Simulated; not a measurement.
# Phonon-limited resistivity of Pt-Ag-Pt stack of (111) layers

Aim: how strongly do electrons couple to phonons in Pt-Ag-Pt stack of (111) layers, and what resistivity does that give?

Main program and level: unnamed code; DFT LDA, scalar-relativistic, plane waves, PAW.

### 1. The starting structure

The cell holds 3 atoms: 2 Pt and 1 Ag. Cell: a = 2.892 Å, b = 2.892 Å, c = 15.723 Å, α = 90.0°, β = 90.0°, γ = 120.0°. Vacuum lies along c.

### 2. Rough relaxation

Large forces or a large pressure at the start call for a first relaxation with loose thresholds.

input.yaml

```yaml
crystal:
  lattice:
    - [2.89207, 0.0, 0.0]
    - [-1.44603, 2.5046, 0.0]
    - [0.0, 0.0, 15.72273]
  atoms:
    - { symbol: Pt, position: [0.0, 0.0, 0.34981213] }
    - { symbol: Ag, position: [0.33333333, 0.66666667, 0.5] }
    - { symbol: Pt, position: [0.66666667, 0.33333333, 0.65018787] }
  periodic: [true, true, false]
kpoints:
  mp_grid: { grid: [9, 9, 1] }
hamiltonian:
  xc: lda
scf:
  occupations: { method: gaussian, width: 0.1 }
output:
  forces: true
  stress: true
  eigenvalues: true
relax:
  adjacent_minimum: "off"
  f_tol: 0.05
  max_steps: 80
  cell: { stress_2d_tol: 0.02 }
```

Command:

```bash
$ dft run input.yaml --threads 4 --pin off --max-ram 16384MiB --backend cpu --events-out ev --progress --plain --runs-dir out
```

Numbers of over 12 decimals in the logs are rounded to 6 here.

Output:

```text
Warning: crystal.periodic: the lattice vector that does not repeat stood 0.000° off the slab's normal, 15.723 Å along it as the deck builds it. The run solves the slab on a vector along the normal, 33.245 Å long, with every atom where it was (on the deck's vector they left 11.00 Å outside them, and the widest stretch free of ions among them is 2.36 Å). A fractional position that the run reports is one of the run's ce [...]
The last accepted step is kept in <dir> (removed where the run ends without a failure and the disk answers)
crystal.periodic: the lattice vector that does not repeat stood 0.000° off the slab's normal, 15.723 Å along it as the deck builds it. The run solves the slab on a vector along the normal, 33.245 Å long, with every atom where it was (on the deck's vector they left 11.00 Å outside them, and the widest stretch free of ions among them is 2.36 Å). A fractional position that the run reports is one of the run's cell, which [...]
Engine: dft, aarch64-unknown-linux-gnu
Pseudopotentials: kind: paw
Pseudopotential: Pt, paw, valence charge 18, recommended cutoff 420 eV (normal), Pt.paw
Pseudopotential: Ag, paw, valence charge 19, recommended cutoff 420 eV (normal), Ag.paw
Functional definition: SPW92
  exchange = slater_x
  correlation = pw_c
Crystal: 3 atoms, lattice volume = 240.813 Å³
Basis set: ecut = 420 eV, 4707 PW (Γ)
Bands: 33, of which v1, the nominal top of the filled ones, is band 28 counted from 1 (27 counted from 0)
Symmetry: 12 space group operations
Space group: P-3m1 (ITA 164), of the structure as read, at distance tolerance 6.2e-5 Å
k-points: 12 of 81
Non-local potential: Pt, projectors of the file, l = 0: 3, l = 1: 2, l = 2: 2, l = 3: 1
Non-local potential: Ag, projectors of the file, l = 0: 3, l = 1: 2, l = 2: 2, l = 3: 1
PAW form: soft (Blöchl's): semilocal exchange-correlation on the pseudo side does not see the compensation charge
PAW frozen core: Pt, regenerated for the run's functional, and the local potential with it (the file was generated under x = pbe(κ = 0.804, μ = 0.219515), c = pbe(β = 0.066725))
PAW frozen core: Ag, regenerated for the run's functional, and the local potential with it (the file was generated under x = pbe(κ = 0.804, μ = 0.219515), c = pbe(β = 0.066725))
PAW one-centre angular grid: Pt, 590 points (default); XC on 64 Gauss nodes
PAW one-centre angular grid: Ag, 590 points (default); XC on 64 Gauss nodes
Initial density: superposition of atomic densities (neutral atoms: chi_scale 0, normalization atom), corrected by the library's trained network
Initial wavefunctions: pseudopotential atomic-orbital guess
Functional: x = slater, c = lda
SCF iter   1: F=—  HF=-31945.987243 eV  |F-HF|=—  |Δ(HF+E_count)|=         —  Δρ=7.20e-3  dr2=1.20e-1  ethr=1.77e-3  ⟨swp⟩=14.0  Hψ=2832  notcnv=0
preconditioner: auto → LDOS  [metal: Δε(μ)=0.052 eV  Ē_g=7.141 eV  σ=0.100 eV  W_gap=0.29  n_scr=22 (ndim 8)  ℏωp=13.3 eV  f_vac=0.741  D(μ)=6.59/eV (n_scr^D=22)  β→1.0]
SCF iter   2: F=—  HF=-31945.982756 eV  |F-HF|=—  |Δ(HF+E_count)|=   4.49e-3  Δρ=6.73e-3  dr2=1.05e-1  ethr=2.18e-4  ⟨swp⟩=3.0  Hψ=1067  notcnv=0  defer=11
SCF iter   3: F=—  HF=-31945.957326 eV  |F-HF|=—  |Δ(HF+E_count)|=   2.54e-2  Δρ=1.11e-3  dr2=3.02e-3  ethr=1.91e-4  ⟨swp⟩=2.8  Hψ=762  notcnv=0  defer=11
SCF iter   4: F=—  HF=-31945.956761 eV  |F-HF|=—  |Δ(HF+E_count)|=   5.64e-4  Δρ=2.65e-4  dr2=4.10e-4  ethr=5.50e-6  ⟨swp⟩=3.4  Hψ=868  notcnv=0  defer=11
SCF iter   5: F=—  HF=-31945.956737 eV  |F-HF|=—  |Δ(HF+E_count)|=   2.40e-5  Δρ=1.76e-4  dr2=1.06e-4  ethr=7.46e-7  ⟨swp⟩=3.4  Hψ=800  notcnv=0  defer=11
SCF iter   6: F=—  HF=-31945.956745 eV  |F-HF|=—  |Δ(HF+E_count)|=   7.89e-6  Δρ=1.12e-4  dr2=7.21e-5  ethr=1.92e-7  ⟨swp⟩=3.1  Hψ=747  notcnv=0  defer=11
SCF iter   7: F=—  HF=-31945.956718 eV  |F-HF|=—  |Δ(HF+E_count)|=   2.72e-5  Δρ=5.13e-5  dr2=1.13e-5  ethr=1.31e-7  ⟨swp⟩=2.0  Hψ=545  notcnv=0  defer=11
SCF iter   8: F=—  HF=-31945.956719 eV  |F-HF|=—  |Δ(HF+E_count)|=   7.39e-7  Δρ=1.14e-5  dr2=1.71e-7  ethr=2.06e-8  ⟨swp⟩=3.2  Hψ=741  notcnv=0  defer=11
SCF iter   9: F=-31945.956719 eV  HF=-31945.956719 eV  |F-HF|=7.67e-8  |Δ(HF+E_count)|=   4.17e-7  Δρ=4.46e-6  dr2=9.67e-8  ethr=1.82e-10  ⟨swp⟩=16.4  Hψ=2572  notcnv=0
SCF 1 converged in 9 iterations: F = -31945.956719 eV  dr2 = 9.67e-8
  greatest PAW one-centre occupation: 1.002 electrons in one spin orbital (limit 2), on the Ag atom at site 1 (counted from 0), in its partial waves of l = 0
relax step   1: F+E_penalty+E_count = -31945.95671912 eV  Δ(F+E_penalty+E_count) = +0.000e0 eV  max|allowed force component| = 7.033e-1 eV/Å  Δτ_max = 0.0000 Å  P = -23.925 N/m  Ω = 240.813 Å³  fix = [c, alpha, beta]  reactions: c -0.000 N/m  (9 SCF iters, dr2 threshold 1.00e-7 eV, accepted)
Crystal: 3 atoms, lattice volume = 217.758 Å³
Basis set: ecut = 420 eV, 4269 PW (Γ)
Initial density: handed on by an earlier stage of this run
Initial wavefunctions: those handed on with the density
iter 1 solved again at ethr=2.53e-4 eV; its pass at ethr=3.10e-3 eV (dr2=1.39e-1 eV) is discarded
SCF iter   1: F=—  HF=-31946.820504 eV  |F-HF|=—  |Δ(HF+E_count)|=         —  Δρ=9.34e-3  dr2=1.40e-1  ethr=2.53e-4  ⟨swp⟩=2.2  Hψ=3204  notcnv=0
preconditioner: auto → LDOS  [insulator: Δε(μ)=0.096 eV  Ē_g=8.141 eV  σ=0.100 eV  W_gap=0.50  n_scr=22 (ndim 8)  ℏωp=14.0 eV  f_vac=0.746  D(μ)=5.62/eV (n_scr^D=22)  ε∞_Penn≈4.0  β→1.0]
SCF iter   2: F=—  HF=-31946.809872 eV  |F-HF|=—  |Δ(HF+E_count)|=   1.06e-2  Δρ=6.18e-3  dr2=1.31e-1  ethr=2.53e-4  ⟨swp⟩=3.8  Hψ=1053  notcnv=0
SCF iter   3: F=—  HF=-31946.779579 eV  |F-HF|=—  |Δ(HF+E_count)|=   3.03e-2  Δρ=9.41e-4  dr2=1.82e-3  ethr=2.38e-4  ⟨swp⟩=3.2  Hψ=834  notcnv=0
SCF iter   4: F=—  HF=-31946.780378 eV  |F-HF|=—  |Δ(HF+E_count)|=   7.99e-4  Δρ=6.37e-4  dr2=1.18e-3  ethr=3.31e-6  ⟨swp⟩=3.8  Hψ=1047  notcnv=0
SCF iter   5: F=—  HF=-31946.780082 eV  |F-HF|=—  |Δ(HF+E_count)|=   2.96e-4  Δρ=1.86e-4  dr2=3.83e-5  ethr=2.14e-6  ⟨swp⟩=3.1  Hψ=772  notcnv=0
SCF iter   6: F=—  HF=-31946.780029 eV  |F-HF|=—  |Δ(HF+E_count)|=   5.33e-5  Δρ=4.07e-5  dr2=3.72e-6  ethr=6.96e-8  ⟨swp⟩=3.3  Hψ=943  notcnv=0
SCF iter   7: F=—  HF=-31946.780030 eV  |F-HF|=—  |Δ(HF+E_count)|=   9.31e-7  Δρ=2.18e-5  dr2=4.53e-7  ethr=6.76e-9  ⟨swp⟩=3.6  Hψ=805  notcnv=0
SCF iter   8: F=-31946.780030 eV  HF=-31946.780030 eV  |F-HF|=6.28e-8  |Δ(HF+E_count)|=   7.36e-8  Δρ=6.51e-6  dr2=3.39e-8  ethr=5.45e-10  ⟨swp⟩=13.5  Hψ=2581  notcnv=0
SCF 2 converged in 8 iterations: F = -31946.780030 eV  dr2 = 3.39e-8
relax step   2: F+E_penalty+E_count = -31946.78002995 eV  Δ(F+E_penalty+E_count) = -8.233e-1 eV  max|allowed force component| = 4.306e-1 eV/Å  Δτ_max = 0.1107 Å  P = -9.613 N/m  Ω = 217.758 Å³  energy of the carried Pulay correction = +1.061e-3 eV  fix = [c, alpha, beta]  reactions: c -0.000 N/m  (8 SCF iters, dr2 threshold 3.00e-7 eV, accepted)
Crystal: 3 atoms, lattice volume = 199.155 Å³
Basis set: ecut = 420 eV, 3981 PW (Γ)
iter 1 solved again at ethr=1.40e-4 eV; its pass at ethr=3.10e-3 eV (dr2=7.71e-2 eV) is discarded
SCF iter   1: F=—  HF=-31946.958413 eV  |F-HF|=—  |Δ(HF+E_count)|=         —  Δρ=9.33e-3  dr2=7.69e-2  ethr=1.40e-4  ⟨swp⟩=2.4  Hψ=3443  notcnv=0
preconditioner: auto → LDOS  [metal: Δε(μ)=0.041 eV  Ē_g=8.693 eV  σ=0.100 eV  W_gap=0.23  n_scr=22 (ndim 8)  ℏωp=14.7 eV  f_vac=0.739  D(μ)=5.86/eV (n_scr^D=24)  β→1.0]
SCF iter   2: F=—  HF=-31946.952679 eV  |F-HF|=—  |Δ(HF+E_count)|=   5.73e-3  Δρ=5.80e-3  dr2=1.02e-1  ethr=1.40e-4  ⟨swp⟩=2.5  Hψ=900  notcnv=0
SCF iter   3: F=—  HF=-31946.931173 eV  |F-HF|=—  |Δ(HF+E_count)|=   2.15e-2  Δρ=1.45e-3  dr2=9.56e-3  ethr=1.40e-4  ⟨swp⟩=3.9  Hψ=1048  notcnv=0  defer=3
SCF iter   4: F=—  HF=-31946.929905 eV  |F-HF|=—  |Δ(HF+E_count)|=   1.27e-3  Δρ=4.84e-4  dr2=3.68e-4  ethr=1.74e-5  ⟨swp⟩=3.1  Hψ=884  notcnv=0  defer=3
SCF iter   5: F=—  HF=-31946.929898 eV  |F-HF|=—  |Δ(HF+E_count)|=   6.24e-6  Δρ=9.37e-5  dr2=1.98e-5  ethr=6.70e-7  ⟨swp⟩=3.7  Hψ=857  notcnv=0  defer=3
SCF iter   6: F=—  HF=-31946.929845 eV  |F-HF|=—  |Δ(HF+E_count)|=   5.37e-5  Δρ=3.05e-5  dr2=2.49e-6  ethr=3.60e-8  ⟨swp⟩=3.8  Hψ=906  notcnv=0  defer=3
SCF iter   7: F=-31946.929847 eV  HF=-31946.929847 eV  |F-HF|=3.45e-8  |Δ(HF+E_count)|=   2.17e-6  Δρ=6.05e-6  dr2=4.48e-8  ethr=5.45e-10  ⟨swp⟩=14.4  Hψ=3292  notcnv=0
SCF 3 converged in 7 iterations: F = -31946.929847 eV  dr2 = 4.48e-8
relax step   3: F+E_penalty+E_count = -31946.92984687 eV  Δ(F+E_penalty+E_count) = -1.498e-1 eV  max|allowed force component| = 2.840e-1 eV/Å  Δτ_max = 0.1079 Å  P = +8.169 N/m  Ω = 199.155 Å³  energy of the carried Pulay correction = +1.998e-3 eV  fix = [c, alpha, beta]  reactions: c +0.000 N/m  (7 SCF iters, dr2 threshold 3.00e-7 eV, accepted)
[...]
relax step   4: F+E_penalty+E_count = -31946.97250900 eV  Δ(F+E_penalty+E_count) = -4.266e-2 eV  max|allowed force component| = 8.192e-3 eV/Å  Δτ_max = 0.0160 Å  P = -1.519 N/m  Ω = 205.707 Å³  energy of the carried Pulay correction = +1.659e-3 eV  fix = [c, alpha, beta]  reactions: c -0.000 N/m  (6 SCF iters, dr2 threshold 3.00e-7 eV, accepted)
[...]
relax step   5: F+E_penalty+E_count = -31946.97459162 eV  Δ(F+E_penalty+E_count) = -2.083e-3 eV  max|allowed force component| = 1.169e-3 eV/Å  Δτ_max = 0.0075 Å  P = -0.052 N/m  Ω = 204.388 Å³  energy of the carried Pulay correction = +1.727e-3 eV  fix = [c, alpha, beta]  reactions: c -0.000 N/m  (5 SCF iters, dr2 threshold 3.00e-7 eV, accepted)
[...]
relax step   6: F+E_penalty+E_count = -31946.97459572 eV  Δ(F+E_penalty+E_count) = -4.103e-6 eV  max|allowed force component| = 8.813e-5 eV/Å  Δτ_max = 0.0000 Å  P = +0.001 N/m  Ω = 204.348 Å³  energy of the carried Pulay correction = +1.729e-3 eV  fix = [c, alpha, beta]  reactions: c +0.000 N/m  (4 SCF iters, dr2 threshold 3.14e-9 eV, accepted)
Initial wavefunctions: pseudopotential atomic-orbital guess (no wavefunctions were taken with the density)
iter 1 solved again at ethr=4.47e-7 eV; its pass at ethr=3.10e-3 eV (dr2=2.46e-4 eV) is discarded
SCF iter   1: F=—  HF=-31946.972443 eV  |F-HF|=—  |Δ(HF+E_count)|=         —  Δρ=1.78e-4  dr2=8.78e-6  ethr=4.47e-7  ⟨swp⟩=6.1  Hψ=4927  notcnv=0
SCF iter   2: F=—  HF=-31946.972434 eV  |F-HF|=—  |Δ(HF+E_count)|=   9.64e-6  Δρ=5.59e-5  dr2=3.56e-6  ethr=1.60e-8  ⟨swp⟩=3.4  Hψ=953  notcnv=0
SCF iter   3: F=—  HF=-31946.972402 eV  |F-HF|=—  |Δ(HF+E_count)|=   3.20e-5  Δρ=2.31e-5  dr2=1.41e-6  ethr=6.47e-9  ⟨swp⟩=3.2  Hψ=932  notcnv=0
SCF iter   4: F=—  HF=-31946.972401 eV  |F-HF|=—  |Δ(HF+E_count)|=   2.55e-7  Δρ=7.56e-6  dr2=9.25e-8  ethr=2.57e-9  ⟨swp⟩=3.2  Hψ=749  notcnv=0
SCF iter   5: F=—  HF=-31946.972401 eV  |F-HF|=—  |Δ(HF+E_count)|=   1.88e-8  Δρ=1.37e-6  dr2=1.18e-8  ethr=1.68e-10  ⟨swp⟩=3.2  Hψ=881  notcnv=0
SCF iter   6: F=—  HF=-31946.972401 eV  |F-HF|=—  |Δ(HF+E_count)|=  3.42e-10  Δρ=3.75e-7  dr2=8.40e-10  ethr=2.14e-11  ⟨swp⟩=3.0  Hψ=647  notcnv=0
SCF iter   7: F=—  HF=-31946.972401 eV  |F-HF|=—  |Δ(HF+E_count)|=  3.46e-10  Δρ=1.43e-7  dr2=2.37e-11  ethr=1.53e-12  ⟨swp⟩=3.6  Hψ=950  notcnv=0
SCF iter   8: F=-31946.972401 eV  HF=-31946.972401 eV  |F-HF|=1.09e-10  |Δ(HF+E_count)|=  5.82e-11  Δρ=3.03e-8  dr2=1.24e-12  ethr=1.00e-12  ⟨swp⟩=14.2  Hψ=3281  notcnv=0
SCF 7 converged in 8 iterations: F = -31946.972401 eV  dr2 = 1.24e-12
relax step   7: F+E_penalty+E_count = -31946.97240139 eV  Δ(F+E_penalty+E_count) = +2.194e-3 eV  max|allowed force component| = 1.849e-4 eV/Å  Δτ_max = 0.0000 Å  P = +0.005 N/m  Ω = 204.348 Å³  fix = [c, alpha, beta]  reactions: c +0.000 N/m  stress off target by 4.57e-3 N/m on what of the cell is left free  SCF on the basis re-selected at this cell (its energy is not comparable with the rows above)  (8 SCF iters)
basis re-selected at this cell: Δ(F+E_penalty+E_count) = +2.194e-3 eV, ΔP = +0.003 N/m vs the last step (what re-selecting the basis moved, of the pressure what is left beyond the Pulay correction that the steps carried, after the strain that the cell walked since its last selection, with what the two solves' SCF thresholds leave and, on support functions, any second-order correction that the steps lacked; it is no measure of the basis error at this ecutwfc). The dense FFT grid was sized anew with the basis: this SCF ran on 18×18×225 points, the steps before it on 20×20×225, so part of this shift can come from that change (see relax.cell in the input reference). [rest of the remark cut]
SCF converged after 8 iterations
Free energy (F): -31946.972401 eV
Harris-Foulkes:  -31946.972401 eV  (|F-HF|=1.09e-10)
Internal energy: -31946.941661 eV  (E = F + TS)
E sigma→0 (E₀):  -31946.957031 eV
Entropy (-TS):   -0.030740 eV (-10.247 meV/atom)
Fermi energy:    -6.332523 eV
--- Per-component energies (eV) ---
  E_band       = -1974.814862
  E_kinetic    = 1806.580207
  E_local      = -274068.210848  (includes V_loc(G=0)·N_el)
  E_nonlocal   = 501.245209
  E_hartree    = 135815.238600
  E_xc         = -704.510448
  E_vxc        = -840.138935  (∫ρ·V_xc dr)
  E_paw        = -22126.519161  (= ΣΔE_a)
  E_vpaw       = -1004.768325  (= ΣTr[D̂ρ^β])
  E_aug_tail   = 0.000605  (compensation charges beyond the density's cutoff)
  E_ewald      = 126827.581629
  E_core_change = 1.652546  (= ΣΔE_core)
  E_smearing   = -0.030740  (= −TS)
  E_closure    = -0.000000  (closes the sum)
  Σ components = -31946.972401   (vs F -31946.972401, Δ=0.00e0)
--- Forces (eV/Å), atoms counted from 1 ---
  atom   1  Pt    -0.00000000    -0.00000000    -0.00018490
  atom   2  Ag    -0.00000000     0.00000000     0.00000000
  atom   3  Pt     0.00000000     0.00000000     0.00018490
  max |Σ_I F_I| component: 6.94e-18 eV/Å
--- 2D stress c σ (N/m, compression-positive) ---
        0.004566      -0.000000      -0.000000
       -0.000000       0.004566       0.000000
       -0.000000       0.000000       0.000000
  P = ½ c Tr σ = 0.0046 N/m
--- Band table (eV; the first three rows and the last of 12) ---
  k-point 0: bands = [... 24 lower, -8.8223, -7.0676, -6.3499, -6.3499, -6.2112, -6.2112, -5.6935, -0.4270, ... 1 higher]
  k-point 1: bands = [... 24 lower, -8.5812, -7.7068, -7.4566, -6.4379, -6.2921, -5.7069, -4.1709, -0.1524, ... 1 higher]
  k-point 2: bands = [... 24 lower, -7.8174, -7.7557, -7.7327, -6.6714, -6.4740, -4.8590, -2.2242, 0.6622, ... 1 higher]
  k-point 11: bands = [... 24 lower, -7.8689, -6.8927, -6.8927, -0.5851, -0.5851, 0.6316, 1.4612, 1.4612, ... 1 higher]
--- Relaxed structure (6 steps of the walk, 6 accepted, 1 SCFs on fresh bases) ---
  F+E_penalty+E_count = -31946.97240139 eV   max|allowed force component| = 1.849e-4 eV/Å   (the final SCF, on the basis selected at the relaxed cell)
  cell:  # Å, volume = 204.3481 Å³
    - [2.664121, -2.6592243777603875e-6, 0]
    - [-1.332058, 2.307197, 0]
    - [0, 0, 33.245453]
  atoms:
    - { symbol: Pt, position: [1.5319732676870367e-19, -1.5319679705382715e-19, 0.164812] }
    - { symbol: Ag, position: [0.333333, 0.666667, 0.236464] }
    - { symbol: Pt, position: [0.666667, 0.333333, 0.308116] }
```

The job ended after 10 s (4 threads of Arm Neoverse V2, shared host; peak memory 0.56 GiB; 36 s of CPU time).

Step by step:

| step | energy less that of the first step (eV) | largest force component (eV/Å) | volume (Å³) |
| --- | --- | --- | --- |
| 1 | 0.0000 | 0.7033 | 240.81 |
| 2 | -0.8233 | 0.4306 | 217.76 |
| 3 | -0.9731 | 0.2840 | 199.16 |
| 4 | -1.0158 | 0.0082 | 205.71 |
| 5 | -1.0179 | 0.0012 | 204.39 |
| 6 | -1.0179 | 0.0001 | 204.35 |
| 7* | -1.0157 | 0.0002 | 204.35 |

Relaxation steps marked * repeat the geometry before them on a plane-wave basis chosen anew for their cell, so energy and pressure can jump there.

The run keeps the 12 symmetry operations that it works with, so distortions that break them were not tested.

```
cell as run  before  after  change
      a (Å)   2.892  2.664  -7.9 %
      b (Å)   2.892  2.664  -7.9 %
```

The atoms that moved most (Å, along periodic axes as changes of fractional coordinates times the final cell, across vacuum about the mean position):

```csv
atom,dx,dy,dz,length
Pt3,0.000,0.000,0.021,0.021
Pt1,0.000,0.000,-0.021,0.021
```

The relaxed structure:

```xyz
3
Lattice="2.6641 0.0000 0.0000 -1.3321 2.3072 0.0000 0.0000 0.0000 33.2455" Properties=species:S:1:pos:R:3
Pt    0.0000    0.0000    5.4793
Ag    0.0000    1.5381    7.8614
Pt    1.3321    0.7691   10.2435
```

Numbers from this step:

```yaml
metallic_on_mesh: yes
gap_on_the_k_mesh: 0 eV
```

The relaxation ends with a largest force component of 1.8e-4 eV/Å.

[end of part 1 of 4]

[Logs are printed without paths, hosts, clocks, repeated set-up lines and the standing remarks that a program may print on its own settings, such as how far it seeks lower states.]

[Hosts, paths, dates, database ids (printed as entryN), source tags and the programs' standing remarks are cut or masked in the printed files.]
